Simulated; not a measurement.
# Sr on Mo(110): change of the work function

How does Sr on the longbridge site change the work function of Mo(110) as the layer fills?

Method: plane-wave DFT, LDA, built-in PAW, in the first sound run; inputs show where later runs differ.

### Step 1. Starting point

The cell holds 4 atoms: 4 Mo. Cell: a = 2.728 Å, b = 2.728 Å, c = 24.682 Å, α = 90.0°, β = 90.0°, γ = 70.5°. Vacuum lies along c.

### Step 2. The clean slab

The bare slab comes first, as the zero from which every change is counted. The two lowest layers are held at bulk places and the upper ones relax. The dipole correction removes the false field that a one-sided slab makes across the periodic vacuum, so each face gets a flat vacuum level of its own.

input.yaml reads:

```yaml
crystal:
  lattice:
    - [2.2273863607, -1.575, 0.0]
    - [2.2273863607, 1.575, 0.0]
    - [0.0, 0.0, 24.6821590822]
  atoms:
    - { symbol: Mo, position: [0.0, 0.0, 0.3646358477] }
    - { symbol: Mo, position: [0.5, 0.5, 0.4548786159] }
    - { symbol: Mo, position: [0.0, 0.0, 0.5451213841] }
    - { symbol: Mo, position: [0.5, 0.5, 0.6353641523] }
kpoints:
  mp_grid: { grid: [12, 12, 1] }
hamiltonian:
  xc: lda
scf:
  occupations: { method: fermi_dirac, width: 0.1 }
  convergence: { dr2_threshold: 1.0e-08 }
efield:
  axis: 3
  dipole_correction: true
  ramp_position: 0.97
  ramp_width: 0.06
relax:
  f_tol: 0.02
  max_steps: 60
  constraints: [{ sites: [0, 1] }]
output:
  write_potential: true
  write_density: true
  volumetric_format: npy
```

Command:

```
$ dft run input.yaml --threads 4 --pin off --max-ram 6144MiB --backend cpu --events-out ev --progress --plain --runs-dir out
```

Numbers of over 12 decimals in the logs are rounded to 6 here.

Output:

```text
Engine: dft, aarch64-unknown-linux-gnu
Pseudopotentials: kind: paw
Pseudopotential: Mo, paw, valence charge 14, recommended cutoff 420 eV (normal), Mo.paw
Functional definition: SPW92
  exchange = slater_x
  correlation = pw_c
Crystal: 4 atoms, lattice volume = 173.177 Å³
Basis set: ecut = 420 eV, 3445 PW (Γ)
Bands: 34, of which v1, the nominal top of the filled ones, is band 28 counted from 1 (27 counted from 0)
Symmetry: 4 space group operations
k-points: 43 of 144
Non-local potential: Mo, projectors of the file, l = 0: 3, l = 1: 2, l = 2: 2, l = 3: 1
PAW form: soft (Blöchl's): semilocal exchange-correlation on the pseudo side does not see the compensation charge
PAW frozen core: Mo, regenerated for the run's functional, and the local potential with it (the file was generated under x = pbe(κ = 0.804, μ = 0.219515), c = pbe(β = 0.066725))
PAW one-centre angular grid: Mo, 590 points (default); XC on 64 Gauss nodes
Initial density: superposition of atomic densities (neutral atoms: chi_scale 0, normalization atom), corrected by the library's trained network
Initial wavefunctions: pseudopotential atomic-orbital guess
Functional: x = slater, c = lda
SCF iter   1: F=—  HF=-19368.474709 eV  |F-HF|=—  |Δ(HF+E_count)|=         —  Δρ=5.67e-3  dr2=1.69e-1  ethr=1.77e-3  p=-0.000 e·Å  D=-4.77e-14 V/Å  ΔV_dip=0.00 eV  dr2_dipole=1.33e-6  V_vac-E_F(+/−)=5.14/5.14 eV  ⟨swp⟩=9.1  Hψ=15922  notcnv=0  defer=4
efield: sawtooth ramp at fractional position 0.9700 (set: `efield.ramp_position`, or a place that a band, a saddle search or an elastic batch's reference lends), width 0.0600; the density the first Hamiltonian is built on has a dipole p = -0.000 e·Å; the dipole correction subtracts the counter field D = -4.77e-14 V/Å, which shifts the + side's vacuum level by +0.00 eV against the − side's; the planar-averaged density in the ramp window peaks in size at 1.4e-5 e/Å³
automatic band count: the SCF goes on with 40 bands, as 34 were too few: the levels above may hold too much charge
preconditioner: auto → LDOS  [metal: Δε(μ)=0.011 eV  Ē_g=5.168 eV  σ=0.100 eV  W_gap=0.03  n_scr=16 (ndim 8)  ℏωp=13.8 eV  f_vac=0.563  D(μ)=3.58/eV (n_scr^D=14)  β→1.0]
SCF iter   2: F=—  HF=-19368.468181 eV  |F-HF|=—  |Δ(HF+E_count)|=   6.53e-3  Δρ=2.29e-3  dr2=2.66e-2  ethr=3.02e-4  p=0.000 e·Å  D=1.37e-5 V/Å  ΔV_dip=-0.00 eV  dr2_dipole=1.25e-6  V_vac-E_F(+/−)=5.00/5.00 eV  ⟨swp⟩=2.0  Hψ=2734  notcnv=0  defer=19
SCF iter   3: F=—  HF=-19368.465056 eV  |F-HF|=—  |Δ(HF+E_count)|=   3.13e-3  Δρ=6.24e-4  dr2=2.14e-3  ethr=4.75e-5  p=0.000 e·Å  D=7.34e-6 V/Å  ΔV_dip=-0.00 eV  dr2_dipole=1.57e-7  V_vac-E_F(+/−)=5.01/5.01 eV  ⟨swp⟩=2.5  Hψ=2680  notcnv=0  defer=19
SCF iter   4: F=—  HF=-19368.464669 eV  |F-HF|=—  |Δ(HF+E_count)|=   3.86e-4  Δρ=1.57e-4  dr2=1.25e-4  ethr=3.82e-6  p=0.000 e·Å  D=4.19e-6 V/Å  ΔV_dip=-0.00 eV  dr2_dipole=3.79e-8  V_vac-E_F(+/−)=5.00/5.00 eV  ⟨swp⟩=2.6  Hψ=2484  notcnv=0  defer=19
SCF iter   5: F=—  HF=-19368.464667 eV  |F-HF|=—  |Δ(HF+E_count)|=   2.40e-6  Δρ=4.34e-5  dr2=6.91e-6  ethr=2.24e-7  p=0.000 e·Å  D=1.77e-6 V/Å  ΔV_dip=-0.00 eV  dr2_dipole=2.99e-9  V_vac-E_F(+/−)=4.99/4.99 eV  ⟨swp⟩=2.3  Hψ=2354  notcnv=0  defer=19
SCF iter   6: F=—  HF=-19368.464739 eV  |F-HF|=—  |Δ(HF+E_count)|=   7.24e-5  Δρ=1.59e-5  dr2=1.21e-6  ethr=1.23e-8  p=0.000 e·Å  D=4.63e-7 V/Å  ΔV_dip=-0.00 eV  dr2_dipole=3.08e-11  V_vac-E_F(+/−)=4.99/4.99 eV  ⟨swp⟩=2.3  Hψ=2536  notcnv=0  defer=19
SCF iter   7: F=—  HF=-19368.464739 eV  |F-HF|=—  |Δ(HF+E_count)|=   4.94e-8  Δρ=4.31e-6  dr2=7.25e-8  ethr=2.15e-9  p=0.000 e·Å  D=7.69e-8 V/Å  ΔV_dip=-0.00 eV  dr2_dipole=4.13e-11  V_vac-E_F(+/−)=4.99/4.99 eV  ⟨swp⟩=2.3  Hψ=2316  notcnv=0  defer=19
SCF iter   8: F=-19368.464740 eV  HF=-19368.464740 eV  |F-HF|=3.26e-9  |Δ(HF+E_count)|=   5.50e-8  Δρ=1.41e-6  dr2=7.30e-9  ethr=1.79e-11  p=0.000 e·Å  D=5.06e-8 V/Å  ΔV_dip=-0.00 eV  dr2_dipole=8.68e-13  V_vac-E_F(+/−)=4.99/4.99 eV  ⟨swp⟩=10.4  Hψ=11405  notcnv=0
SCF 1 converged in 8 iterations: F = -19368.464740 eV  dr2 = 7.30e-9
  greatest PAW one-centre occupation: 0.999 electrons in one spin orbital (limit 2), on the Mo atom at site 1 (counted from 0), in its partial waves of l = 0
relax step   1: F+E_penalty+E_count = -19368.46473953 eV  Δ(F+E_penalty+E_count) = +0.000e0 eV  max|allowed force component| = 1.068e0 eV/Å  Δτ_max = 0.0000 Å  (8 SCF iters, accepted)
Bands: 40, of which v1, the nominal top of the filled ones, is band 28 counted from 1 (27 counted from 0)
Initial density: handed on by an earlier stage of this run
Initial wavefunctions: those handed on with the density
iter 1 solved again at ethr=1.42e-3 eV; its pass at ethr=3.10e-3 eV (dr2=7.95e-1 eV) is discarded
SCF iter   1: F=—  HF=-19368.616422 eV  |F-HF|=—  |Δ(HF+E_count)|=         —  Δρ=1.26e-2  dr2=7.83e-1  ethr=1.42e-3  p=0.000 e·Å  D=4.72e-7 V/Å  ΔV_dip=-0.00 eV  dr2_dipole=3.49e-2  V_vac-E_F(+/−)=5.01/5.01 eV  ⟨swp⟩=1.4  Hψ=6992  notcnv=0  defer=24
efield: sawtooth ramp at fractional position 0.9700 (set: `efield.ramp_position`, or a place that a band, a saddle search or an elastic batch's reference lends), width 0.0600; the density the first Hamiltonian is built on has a dipole p = 0.000 e·Å; the dipole correction subtracts the counter field D = 4.72e-7 V/Å, which shifts the + side's vacuum level by -0.00 eV against the − side's; the planar-averaged density in the ramp window peaks in size at 2.4e-6 e/Å³
preconditioner: auto → LDOS  [metal: Δε(μ)=0.029 eV  Ē_g=5.321 eV  σ=0.100 eV  W_gap=0.07  n_scr=16 (ndim 8)  ℏωp=13.8 eV  f_vac=0.571  D(μ)=3.70/eV (n_scr^D=14)  β→1.0]
SCF iter   2: F=—  HF=-19368.567561 eV  |F-HF|=—  |Δ(HF+E_count)|=   4.89e-2  Δρ=5.29e-3  dr2=1.65e-1  ethr=1.40e-3  p=0.008 e·Å  D=8.08e-3 V/Å  ΔV_dip=-0.20 eV  dr2_dipole=1.72e-3  V_vac-E_F(+/−)=4.80/5.00 eV  ⟨swp⟩=2.3  Hψ=2696  notcnv=0  defer=25
SCF iter   3: F=—  HF=-19368.553282 eV  |F-HF|=—  |Δ(HF+E_count)|=   1.43e-2  Δρ=2.35e-3  dr2=3.15e-2  ethr=2.95e-4  p=0.007 e·Å  D=6.97e-3 V/Å  ΔV_dip=-0.17 eV  dr2_dipole=5.26e-4  V_vac-E_F(+/−)=4.83/5.01 eV  ⟨swp⟩=2.7  Hψ=3284  notcnv=0  defer=27
SCF iter   4: F=—  HF=-19368.546547 eV  |F-HF|=—  |Δ(HF+E_count)|=   6.74e-3  Δρ=5.38e-4  dr2=1.27e-3  ethr=5.63e-5  p=0.008 e·Å  D=7.94e-3 V/Å  ΔV_dip=-0.20 eV  dr2_dipole=4.82e-5  V_vac-E_F(+/−)=4.80/5.00 eV  ⟨swp⟩=2.7  Hψ=2752  notcnv=0  defer=27
[...]
SCF iter   5: F=—  HF=-19368.560385 eV  |F-HF|=—  |Δ(HF+E_count)|=   9.11e-6  Δρ=4.82e-5  dr2=8.72e-6  ethr=1.39e-7  p=0.007 e·Å  D=6.98e-3 V/Å  ΔV_dip=-0.17 eV  dr2_dipole=7.58e-7  V_vac-E_F(+/−)=4.85/5.02 eV  ⟨swp⟩=3.2  Hψ=3373  notcnv=0  defer=27
SCF iter   6: F=—  HF=-19368.560460 eV  |F-HF|=—  |Δ(HF+E_count)|=   7.47e-5  Δρ=1.82e-5  dr2=1.75e-6  ethr=1.56e-8  p=0.006 e·Å  D=6.72e-3 V/Å  ΔV_dip=-0.17 eV  dr2_dipole=1.88e-7  V_vac-E_F(+/−)=4.85/5.02 eV  ⟨swp⟩=2.3  Hψ=2257  notcnv=0  defer=27
SCF iter   7: F=—  HF=-19368.560460 eV  |F-HF|=—  |Δ(HF+E_count)|=   1.35e-7  Δρ=5.74e-6  dr2=1.06e-7  ethr=3.12e-9  p=0.006 e·Å  D=6.57e-3 V/Å  ΔV_dip=-0.16 eV  dr2_dipole=6.72e-10  V_vac-E_F(+/−)=4.86/5.02 eV  ⟨swp⟩=2.3  Hψ=2146  notcnv=0  defer=27
SCF iter   8: F=—  HF=-19368.560460 eV  |F-HF|=—  |Δ(HF+E_count)|=   1.60e-8  Δρ=2.26e-6  dr2=1.93e-8  ethr=1.79e-11  p=0.006 e·Å  D=6.53e-3 V/Å  ΔV_dip=-0.16 eV  dr2_dipole=9.37e-11  V_vac-E_F(+/−)=4.86/5.02 eV  ⟨swp⟩=11.0  Hψ=12040  notcnv=0
SCF iter   9: F=-19368.560460 eV  HF=-19368.560460 eV  |F-HF|=4.11e-10  |Δ(HF+E_count)|=   2.04e-9  Δρ=6.55e-7  dr2=1.34e-9  ethr=1.79e-11  p=0.006 e·Å  D=6.52e-3 V/Å  ΔV_dip=-0.16 eV  dr2_dipole=2.08e-11  V_vac-E_F(+/−)=4.86/5.02 eV  ⟨swp⟩=10.0  Hψ=10579  notcnv=0
SCF 3 converged in 9 iterations: F = -19368.560460 eV  dr2 = 1.34e-9
  greatest PAW one-centre occupation: 0.999 electrons in one spin orbital (limit 2), on the Mo atom at site 2 (counted from 0), in its partial waves of l = 0
relax step   3: F+E_penalty+E_count = -19368.56046009 eV  Δ(F+E_penalty+E_count) = -1.388e-2 eV  max|allowed force component| = 1.706e-1 eV/Å  Δτ_max = 0.0797 Å  (9 SCF iters, accepted)
SCF iter   1: F=—  HF=-19368.567192 eV  |F-HF|=—  |Δ(HF+E_count)|=         —  Δρ=3.16e-3  dr2=7.03e-2  ethr=1.74e-3  p=0.006 e·Å  D=6.52e-3 V/Å  ΔV_dip=-0.16 eV  dr2_dipole=9.81e-3  V_vac-E_F(+/−)=4.86/5.02 eV  ⟨swp⟩=3.0  Hψ=3004  notcnv=0  defer=28
efield: sawtooth ramp at fractional position 0.9700 (set: `efield.ramp_position`, or a place that a band, a saddle search or an elastic batch's reference lends), width 0.0600; the density the first Hamiltonian is built on has a dipole p = 0.006 e·Å; the dipole correction subtracts the counter field D = 6.52e-3 V/Å, which shifts the + side's vacuum level by -0.16 eV against the − side's; the planar-averaged density in the ramp window peaks in size at 3.5e-6 e/Å³
preconditioner: auto → LDOS  [metal: Δε(μ)=0.041 eV  Ē_g=5.300 eV  σ=0.100 eV  W_gap=0.10  n_scr=16 (ndim 8)  ℏωp=13.8 eV  f_vac=0.572  D(μ)=3.53/eV (n_scr^D=14)  β→1.0]
SCF iter   2: F=—  HF=-19368.564576 eV  |F-HF|=—  |Δ(HF+E_count)|=   2.62e-3  Δρ=1.20e-3  dr2=8.74e-3  ethr=1.26e-4  p=0.007 e·Å  D=6.82e-3 V/Å  ΔV_dip=-0.17 eV  dr2_dipole=6.68e-4  V_vac-E_F(+/−)=4.85/5.02 eV  ⟨swp⟩=1.3  Hψ=2081  notcnv=0  defer=28
SCF iter   3: F=—  HF=-19368.563699 eV  |F-HF|=—  |Δ(HF+E_count)|=   8.77e-4  Δρ=4.64e-4  dr2=8.80e-4  ethr=1.56e-5  p=0.006 e·Å  D=6.39e-3 V/Å  ΔV_dip=-0.16 eV  dr2_dipole=3.40e-5  V_vac-E_F(+/−)=4.86/5.02 eV  ⟨swp⟩=2.0  Hψ=2284  notcnv=0  defer=28
SCF iter   4: F=—  HF=-19368.563587 eV  |F-HF|=—  |Δ(HF+E_count)|=   1.12e-4  Δρ=7.50e-5  dr2=3.46e-5  ethr=1.57e-6  p=0.006 e·Å  D=6.45e-3 V/Å  ΔV_dip=-0.16 eV  dr2_dipole=3.96e-6  V_vac-E_F(+/−)=4.85/5.01 eV  ⟨swp⟩=2.3  Hψ=2664  notcnv=0  defer=28
SCF iter   5: F=—  HF=-19368.563581 eV  |F-HF|=—  |Δ(HF+E_count)|=   6.61e-6  Δρ=2.44e-5  dr2=3.32e-6  ethr=6.17e-8  p=0.006 e·Å  D=6.47e-3 V/Å  ΔV_dip=-0.16 eV  dr2_dipole=3.28e-7  V_vac-E_F(+/−)=4.85/5.01 eV  ⟨swp⟩=2.7  Hψ=2994  notcnv=0  defer=28
SCF iter   6: F=—  HF=-19368.563654 eV  |F-HF|=—  |Δ(HF+E_count)|=   7.32e-5  Δρ=9.53e-6  dr2=1.93e-7  ethr=5.93e-9  p=0.006 e·Å  D=6.48e-3 V/Å  ΔV_dip=-0.16 eV  dr2_dipole=1.25e-9  V_vac-E_F(+/−)=4.85/5.01 eV  ⟨swp⟩=2.0  Hψ=2194  notcnv=0  defer=28
SCF iter   7: F=—  HF=-19368.563654 eV  |F-HF|=—  |Δ(HF+E_count)|=   1.89e-7  Δρ=3.14e-6  dr2=2.59e-8  ethr=3.45e-10  p=0.006 e·Å  D=6.50e-3 V/Å  ΔV_dip=-0.16 eV  dr2_dipole=2.18e-9  V_vac-E_F(+/−)=4.85/5.01 eV  ⟨swp⟩=2.8  Hψ=2917  notcnv=0  defer=28
SCF iter   8: F=-19368.563654 eV  HF=-19368.563654 eV  |F-HF|=1.05e-9  |Δ(HF+E_count)|=   1.89e-8  Δρ=1.00e-6  dr2=3.04e-9  ethr=1.79e-11  p=0.006 e·Å  D=6.51e-3 V/Å  ΔV_dip=-0.16 eV  dr2_dipole=4.15e-11  V_vac-E_F(+/−)=4.85/5.01 eV  ⟨swp⟩=10.2  Hψ=11016  notcnv=0
SCF 4 converged in 8 iterations: F = -19368.563654 eV  dr2 = 3.04e-9
relax step   4: F+E_penalty+E_count = -19368.56365401 eV  Δ(F+E_penalty+E_count) = -3.194e-3 eV  max|allowed force component| = 8.541e-3 eV/Å  Δτ_max = 0.0308 Å  (8 SCF iters, accepted)
NSCF: frozen V_eff on 43 k-points
the band table was solved once a step of the walk had ended and its energy, with any forces and stress, was formed, with the checks that follow a solve (8395 applications of the Hamiltonian). They found nothing against the state; the energy, forces and stress were not computed again (output.eigenvalues in the input reference)
WARN: The output density's exchange-correlation potential varies sharply where the density is thin. Do not read a vacuum level from v_tot or v_xc, or from such a field of the output density. On a cell that repeats whose density bears no net charge and no dipole along the vacuum's axis use v_es (v_loc + v_h of the components); under efield.dipole_correction with no amplitude use v_es + v_field, which holds any externa [...]
SCF converged after 8 iterations
Free energy (F): -19368.563654 eV
Harris-Foulkes:  -19368.563654 eV  (|F-HF|=1.05e-9)
Internal energy: -19368.446172 eV  (E = F + TS)
E sigma→0 (E₀):  -19368.504913 eV
Entropy (-TS):   -0.117482 eV (-29.370 meV/atom)
Fermi energy:    4.455977 eV
Dipole field:    D = 0.006521 V/Å  (p = 0.006241 e·Å, saw-weighted, corrected)
Work function:   Φ+ = 4.8521 eV   Φ− = 5.0130 eV
Levels:          The Fermi level and band energies are counted from a zero that moves with the ramp; work functions are not
--- Per-component energies (eV) ---
  E_band       = -1143.121567
  E_kinetic    = 1762.041375
  E_local      = -74687.834995  (includes V_loc(G=0)·N_el)
  E_nonlocal   = 593.557159
  E_hartree    = 36344.963906
  E_xc         = -726.370680
  E_vxc        = -910.309455  (∫ρ·V_xc dr)
  E_paw        = -12358.140197  (= ΣΔE_a)
  E_vpaw       = -590.520655  (= ΣTr[D̂ρ^β])
  E_aug_tail   = 0.000120  (compensation charges beyond the density's cutoff)
  E_efield     = 0.000020  (sawtooth field / dipole correction)
  E_vefield    = 0.022464  (∫n·V_field dr)
  E_ewald      = 29701.445855
  E_core_change = 1.891265  (= ΣΔE_core)
  E_smearing   = -0.117482  (= −TS)
  E_closure    = -0.000000  (closes the sum)
  Σ components = -19368.563654   (vs F -19368.563654, Δ=0.00e0)
--- Forces (eV/Å), atoms counted from 1 ---
  atom   1  Mo     0.00000000     0.00000000     0.95526259
  atom   2  Mo     0.00000000    -0.00000000    -0.96001860
  atom   3  Mo     0.00000000     0.00000000     0.00854126
  atom   4  Mo     0.00000000    -0.00000000    -0.00394518
  max |Σ_I F_I| component: 1.60e-4 eV/Å
--- Band table (eV; the first three rows and the last of 43) ---
  k-point 0: bands = [... 24 lower, 3.0028, 3.1717, 3.2038, 3.2427, 4.6318, 4.7683, 5.5686, 5.6208, ... 8 higher]
  k-point 1: bands = [... 24 lower, 2.9074, 2.9810, 3.2688, 3.5812, 4.2793, 4.9435, 5.2223, 5.4144, ... 8 higher]
  k-point 2: bands = [... 24 lower, 2.6240, 2.7795, 3.4270, 3.7649, 4.2284, 4.3190, 5.2656, 5.3842, ... 8 higher]
  k-point 42: bands = [... 24 lower, 2.9060, 4.9860, 5.0609, 5.2627, 5.5582, 6.0271, 7.1470, 7.5121, ... 8 higher]
--- Relaxed structure (4 steps of the walk, 4 accepted, 0 SCFs on fresh bases) ---
  F+E_penalty+E_count = -19368.56365401 eV   max|allowed force component| = 8.541e-3 eV/Å
  atoms:
    - { symbol: Mo, position: [0.0, 0.0, 0.364636] }
    - { symbol: Mo, position: [0.500000, 0.500000, 0.454879] }
    - { symbol: Mo, position: [8.176592533911514e-19, -8.176592533911514e-19, 0.543242] }
    - { symbol: Mo, position: [0.500000, 0.500000, 0.627293] }
```

Run time: 23 s. Hardware: 4 threads of Arm Neoverse V2, shared host; peak memory 0.55 GiB.

Step by step:

| step | energy less that of the first step (eV) | largest force component (eV/Å) |
| --- | --- | --- |
| 1 | 0.0000 | 1.0676 |
| 2 | -0.0818 | 0.6803 |
| 3 | -0.0957 | 0.1706 |
| 4 | -0.0989 | 0.0085 |

Forces are held to the 4 operations that the run works with; a distortion that breaks them can't arise in this run.

The atoms that moved most (Å):

| atom | dx | dy | dz | length |
| --- | --- | --- | --- | --- |
| Mo4 | 0.000 | 0.000 | -0.199 | 0.199 |
| Mo3 | 0.000 | 0.000 | -0.046 | 0.046 |

Final coordinates:

```cif
data_structure
_symmetry_space_group_name_H-M 'P 1'
_symmetry_Int_Tables_number 1
_cell_length_a 2.7280
_cell_length_b 2.7280
_cell_length_c 24.6822
_cell_angle_alpha 90.000
_cell_angle_beta 90.000
_cell_angle_gamma 70.529
_cell_volume 173.18
loop_
_atom_site_label
_atom_site_type_symbol
_atom_site_fract_x
_atom_site_fract_y
_atom_site_fract_z
_atom_site_occupancy
Mo1 Mo 0.00000 0.00000 0.36464 1
Mo2 Mo 0.50000 0.50000 0.45488 1
Mo3 Mo 0.00000 0.00000 0.54324 1
Mo4 Mo 0.50000 0.50000 0.62729 1
```

Numbers from this step:

- energy at zero smearing: -19368.5049 eV
- work function, upper face: 4.852 eV
- work function, lower face: 5.013 eV
- dipole along the normal: 0.006241 e·Å
- step between the vacuum levels: -0.1610 eV

Running mean over 2.227 Å of the planar mean; the ramp of the sawtooth is left out. The electron's electrostatic potential energy less the Fermi level by z:

| z (Å) | electron's electrostatic potential energy less the Fermi level (eV) |
| --- | --- |
| 3.5 | 5.01 |
| 4.0 | 5.01 |
| 4.5 | 5.01 |
| 5.0 | 5.00 |
| 5.5 | 4.97 |
| 6.0 | 4.87 |
| 6.5 | 4.55 |
| 7.0 | 3.52 |
| 7.5 | 0.154 |
| 8.0 | -5.75 |
| 8.5 | -10.6 |
| 9.0 | -12.2 |
| 9.5 | -12.5 |
| 10.0 | -12.5 |
| 10.5 | -12.6 |
| 11.0 | -12.7 |
| 11.5 | -12.9 |
| 12.0 | -13.2 |
| 12.5 | -13.3 |
| 13.0 | -13.1 |
| 13.5 | -13.1 |
| 14.0 | -14.0 |
| 14.5 | -14.4 |
| 15.0 | -13.6 |
| 15.5 | -12.5 |
| 16.0 | -10.6 |
| 16.5 | -5.64 |
| 17.0 | 0.228 |
| 17.5 | 3.43 |
| 18.0 | 4.42 |
| 18.5 | 4.72 |
| 19.0 | 4.81 |
| 19.5 | 4.84 |
| 20.0 | 4.85 |
| 20.5 | 4.85 |
| 21.0 | 4.85 |
| 21.5 | 4.85 |

The relaxation took 4 steps and lowered the energy by 0.099 eV; the largest force on the free atoms ends at 0.0085 eV/Å.

The work function of the upper face is 4.85 eV.

(Part 1 of 5 ends here.)

[Logs are printed without paths, hosts, clocks, repeated set-up lines and the standing remarks that a program may print on its own settings, such as how far it seeks lower states.]

[Hosts, paths, dates, database ids (printed as entryN), source tags and the programs' standing remarks are cut or masked in the printed files.]

[Maps of the electrostatic potential energy from the program leave out the sawtooth potential of an applied field or a dipole correction, so their vacuum need not be flat; planar profiles and work functions include it.]
